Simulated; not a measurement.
# Fe(100) / 3 layers LiF / Fe(100): current against voltage, part 2 of 2

Wanted: I(V), the biased transmission and the potential profile of Fe(100) / 3 layers LiF / Fe(100).

unnamed code; plane-wave DFT, PBE+D3(BJ), PAW files, collinear spin; relaxation of a short slab with its lowest layers held; PAW set soft_1 (the session's first sound run).

So far. Step 2 (Relaxing the junction's middle): One spacing between layers goes from 2.90 Å at the start to 2.26 Å. The largest force component on a free atom ends at 0.030 eV/Å, under the tolerance of 0.03, after 23 steps. Step 3 (Current against voltage): The biased cycles converged, and the potential of a lead differs from one period to the next by at most 46 meV, within some hundredths of an eV as wanted.

### 5. The sweep with antiparallel moments

The upper electrode's moments are turned round and all else is kept, so that majority electrons of one side must enter minority states of the other.

This step: plane-wave DFT, PBE, PAW files, collinear spin; density and current solved under bias between two reservoirs (Landauer), middle relaxed in a short slab, bulk layers laid on; PAW set soft_1.

input.yaml

```yaml
crystal:
  lattice:
    - [2.8665, 0.0, 0.0]
    - [0.0, 2.8665, 0.0]
    - [0.0, 0.0, 63.9643074964]
  atoms:
    - { symbol: Fe, position: [0.5, 0.5, 0.109436032], spin: 3.0 }
    - { symbol: Fe, position: [0.0, 0.0, 0.1318430595], spin: 3.0 }
    - { symbol: Fe, position: [0.5, 0.5, 0.1542500871], spin: 3.0 }
    - { symbol: Fe, position: [0.0, 0.0, 0.1766571146], spin: 3.0 }
    - { symbol: Fe, position: [0.5, 0.5, 0.1990641422], spin: 3.0 }
    - { symbol: Fe, position: [0.0, 0.0, 0.2214711697], spin: 3.0 }
    - { symbol: Fe, position: [0.5, 0.5, 0.2438781972], spin: 3.0 }
    - { symbol: Fe, position: [0.0, 0.0, 0.2662852248], spin: 3.0 }
[... 25 atom lines left out ...]
    - { symbol: Fe, position: [0.5, 0.5, 0.8233428854], spin: -3.0 }
    - { symbol: Fe, position: [0.0, 0.0, 0.8457499129], spin: -3.0 }
    - { symbol: Fe, position: [0.5, 0.5, 0.8681569405], spin: -3.0 }
    - { symbol: Fe, position: [0.0, 0.0, 0.890563968], spin: -3.0 }
magnetization:
  spin_polarized: true
kpoints:
  mp_grid: { grid: [7, 7, 1] }
hamiltonian:
  xc: pbe
  pseudopotentials: { kind: paw, paw: { folder: soft_1 } }
scf:
  occupations: { method: fermi_dirac, width: 0.1 }
  max_iter: 80
output:
  current_voltage:
    leads: [[5, 7], [30, 32]]
    bias: [0.25, 0.5, 1.0]
    kmesh: [18, 18]
    de: 0.036
    electrode_ends: [15, 22]
  write_potential: true
  write_density: true
  volumetric_format: npy
```

Command:

```sh
> dft run input.yaml --threads 4 --pin off --max-ram 15360MiB --backend cpu --events-out ev --progress --plain --runs-dir out
```

It took 85 min on 4 threads of Arm Neoverse V1, shared host; peak memory 6.3 GiB; 5.3 h of CPU time.

This step gave:

```
magnetization                             : 2.351 μB
conductance at 0 V                        : 1.43e11 S/m²
conductance at 0 V per cell               : 1.52e-4 G₀
current at 0.25 V                         : 2.41e-9 A
current at 0.5 V                          : 3.92e-9 A
current at 1 V                            : 8.63e-9 A
voltage drop at 1 V                       : 0.9995 V
I/V at the lowest positive bias, per cell : 1.25e-4 G₀
```

Cell area 8.217 Å². Table of current through one cell by bias:

```
bias (V)  I (nA)  current ampere up (nA)  current_ampere down (nA)
   0.000       0                       0                         0
   0.250    2.41                    1.27                      1.14
   0.500    3.92                    1.50                      2.41
   1.000    8.63                    3.06                      5.57
```

Curves for up to five of the biases; the window between the two Fermi levels is ±V/2. Transmission per spin, zone mean, spin up against energy, zero at the mean Fermi level; read off at these points:

```csv
energy (eV),0 V,0.25 V,0.5 V,1 V
-0.792,-,-,-,1.2e-4
-0.720,-,-,-,1.0e-4
-0.648,-,-,-,1.5e-4
-0.540,-,-,3.5e-5,6.6e-5
-0.468,-,-,4.9e-5,1.1e-4
-0.396,-,3.6e-5,8.6e-5,1.7e-4
-0.324,-,3.6e-5,7.0e-5,1.1e-5
-0.252,6.0e-5,4.4e-5,1.3e-4,1.4e-5
-0.144,4.3e-5,1.0e-4,8.5e-5,1.6e-5
-0.072,4.9e-5,3.7e-4,2.6e-5,1.7e-5
0.000,1.0e-4,2.5e-4,1.6e-5,2.6e-5
0.072,5.8e-5,1.4e-5,1.6e-5,1.3e-5
0.108,1.4e-4,1.2e-5,1.3e-5,2.1e-5
0.144,4.0e-5,1.3e-5,1.2e-5,2.6e-5
0.180,5.6e-5,1.4e-5,1.4e-5,3.6e-5
0.252,4.4e-5,3.5e-5,2.4e-5,3.1e-5
0.324,-,3.2e-5,1.3e-5,3.5e-5
0.396,-,2.8e-5,2.6e-5,4.9e-5
0.468,-,-,3.3e-5,1.0e-4
0.540,-,-,3.5e-5,7.2e-5
0.648,-,-,-,1.5e-4
0.720,-,-,-,2.3e-4
0.792,-,-,-,3.9e-4
```

Curves for up to five of the biases; the window between the two Fermi levels is ±V/2. The transmission per spin, zone mean, spin down by energy, zero at the mean Fermi level; read off at these points:

| energy (eV) | 0 V | 0.25 V | 0.5 V | 1 V |
| --- | --- | --- | --- | --- |
| -0.792 | - | - | - | 4.7e-5 |
| -0.720 | - | - | - | 5.8e-5 |
| -0.648 | - | - | - | 6.1e-5 |
| -0.540 | - | - | 1.1e-4 | 3.2e-5 |
| -0.468 | - | - | 1.3e-4 | 5.1e-5 |
| -0.396 | - | 1.6e-4 | 1.7e-4 | 5.6e-5 |
| -0.324 | - | 1.0e-4 | 1.3e-4 | 1.3e-4 |
| -0.252 | 7.1e-5 | 5.5e-5 | 1.2e-4 | 1.3e-4 |
| -0.144 | 4.3e-5 | 3.3e-5 | 4.6e-5 | 2.3e-4 |
| -0.072 | 3.9e-5 | 3.3e-5 | 1.5e-4 | 1.8e-4 |
| 0.000 | 9.9e-5 | 3.3e-5 | 1.4e-4 | 1.7e-4 |
| 0.072 | 4.0e-4 | 1.3e-4 | 1.2e-4 | 1.1e-4 |
| 0.144 | 1.5e-4 | 2.8e-4 | 1.2e-4 | 1.0e-4 |
| 0.252 | 4.8e-5 | 1.1e-4 | 1.9e-4 | 1.5e-4 |
| 0.324 | - | 3.7e-5 | 1.7e-4 | 2.0e-4 |
| 0.396 | - | 3.3e-5 | 6.8e-5 | 1.7e-4 |
| 0.468 | - | - | 4.8e-5 | 1.3e-4 |
| 0.540 | - | - | 4.4e-5 | 1.2e-4 |
| 0.648 | - | - | - | 3.1e-5 |
| 0.720 | - | - | - | 2.3e-5 |
| 0.792 | - | - | - | 1.6e-5 |

Open channels of the leads at 0 V, zone mean against energy, zero at the Fermi level:

```
energy (eV)  channels left up  channels_left down  channels right up  channels_right down
     -0.288              2.19                1.19               1.23                 2.19
     -0.252              2.20                1.13               1.14                 2.20
     -0.216              2.17                1.12               1.10                 2.17
     -0.180              2.20                1.04               1.06                 2.20
     -0.144              2.18                1.03               1.03                 2.18
     -0.108              2.10               0.994              0.981                 2.10
     -0.072              2.07               0.969              0.981                 2.06
     -0.036              2.07               0.858              0.870                 2.06
      0.000              1.93               0.883              0.870                 1.93
      0.036              1.91               0.870              0.870                 1.91
      0.072              1.76               0.815              0.815                 1.76
      0.108              1.54               0.796              0.821                 1.54
      0.144              1.44               0.846              0.821                 1.44
      0.180              1.23               0.883              0.883                 1.23
      0.216              1.21               0.907              0.907                 1.21
      0.252              1.13               0.858              0.858                 1.13
      0.288              1.10               0.895              0.895                 1.10
```

Table of Hartree potential energy less that at 0 V, planar mean by z:

```csv
z (Å),0.25 V (eV),0.5 V (eV),1 V (eV)
2.5,0.0561,0.113,0.228
5.0,0.112,0.225,0.449
7.5,0.122,0.245,0.488
10.0,0.122,0.245,0.488
12.5,0.122,0.245,0.488
15.0,0.122,0.244,0.488
17.5,0.122,0.243,0.486
20.0,0.122,0.244,0.488
22.5,0.122,0.244,0.488
25.0,0.122,0.244,0.488
27.5,0.122,0.244,0.488
30.0,0.0969,0.194,0.387
32.5,0.00480,0.00956,0.0188
35.0,-0.0883,-0.177,-0.354
37.5,-0.128,-0.256,-0.513
40.0,-0.128,-0.256,-0.512
42.5,-0.128,-0.256,-0.512
45.0,-0.128,-0.256,-0.512
47.5,-0.128,-0.256,-0.511
50.0,-0.128,-0.256,-0.512
52.5,-0.128,-0.256,-0.512
55.0,-0.128,-0.256,-0.511
57.5,-0.129,-0.258,-0.516
60.0,-0.0976,-0.195,-0.387
62.5,-0.0388,-0.0771,-0.151
```

The conductance at 0 V is 1.4e11 S/m², 49 % under the 2.8e11 S/m² of the last finished run.

### 6. Differences of the sweep

This step: plane-wave DFT, PBE, PAW files, collinear spin; density and current solved under bias between two reservoirs (Landauer), differences of the sweep; PAW set soft_1.

The dI/dV by differences by bias:

| bias (V) | dI/dV by differences (G0 a cell) |
| --- | --- |
| 0.125 | 1.2e-4 |
| 0.375 | 7.8e-5 |
| 0.750 | 1.2e-4 |

### 7. Magnetoresistance at zero bias

This step: plane-wave DFT, PBE, PAW files, collinear spin; density and current solved under bias between two reservoirs (Landauer), middle relaxed in a short slab, bulk layers laid on; (parallel - antiparallel) / antiparallel; PAW set soft_1.

This step gave:

```
parallel                 : 2.83e11
antiparallel             : 1.43e11
tunnel magnetoresistance : 97.54 %
```

The parallel state passes 1.98 times what the antiparallel one does.

### 8. Magnetoresistance at 0.5 V

This step gave:

```
parallel                 : 4.43e-9
antiparallel             : 3.92e-9
tunnel magnetoresistance : 12.96 %
```

The parallel state passes 1.13 times what the antiparallel one does.

### 9. Magnetoresistance at 1 V

This step gave:

```
parallel                 : 8.13e-9
antiparallel             : 8.63e-9
tunnel magnetoresistance : -5.762 %
```

The parallel state passes 0.942 times what the antiparallel one does.

### 10. Summary of results

- conductance at 0 V, parallel moments: 2.8e11 S/m²
- current density at 0.25 V, parallel moments: 3.09e10 A/m²
- current density at 0.5 V, parallel moments: 5.39e10 A/m²
- current density at 1 V, parallel moments: 9.90e10 A/m²
- voltage drop at 1 V, parallel moments: 0.999 V
- tunnel magnetoresistance (at zero bias): 97.5 %
- tunnel magnetoresistance (of the current at 0.5 V): 13.0 %
- tunnel magnetoresistance (of the current at 1 V): -5.76 %

What this shows: With parallel moments the junction passes 9.9e10 A/m² at 1 V and has a conductance of 2.8e11 S/m² at 0 V; the magnetoresistance at zero bias is 98 %. With 3.0e-4 G0 per surface cell the junction is in the tunnelling regime. 99.9 % of the bias falls between the cuts in the two leads at 1 V, the rest at the reservoirs. I/V changes by a factor of 0.80 from 0.25 to 1 V: the curve is sublinear. The conductance at 0 V is 2.3 times I/V at 0.25 V: the 0 V transmission averaged over ±0.125 eV is 2.9e-4; the step from there to 1.3e-4 is the change of the transmission under bias. The program's estimate of what unresolved edges and levels may hide is 0.36 times the current at worst; it passes a fifth at 0.5 and 1 V, so those currents, and ratios taken from them, are uncertain by as much. On every other k-point the current of the parallel run differs by up to 28 % (at 0.25 V), so the mesh isn't converged. On every other k-point the current of the antiparallel run differs by up to 36 % (at 0.25 V), so the mesh isn't converged. There the estimate for unresolved edges and levels reaches 0.35 times the current. The magnetoresistance goes from 98 % at zero bias to -5.8 % at the largest bias, changing sign. Spin flips, magnons and disorder, which lower it in experiments, are absent. A semilocal functional makes the barrier's gap too small, which is expected to leave the current too high. One magnetic start was tried for each arrangement, and the two spins conduct in parallel without mixing. The LiF is strained by 0.69 % in plane.

[Logs are printed without paths, hosts, clocks, repeated set-up lines and the standing remarks that a program may print on its own settings, such as how far it seeks lower states.]

[Hosts, paths, dates, database ids (printed as entryN), source tags and the programs' standing remarks are cut or masked in the printed files.]
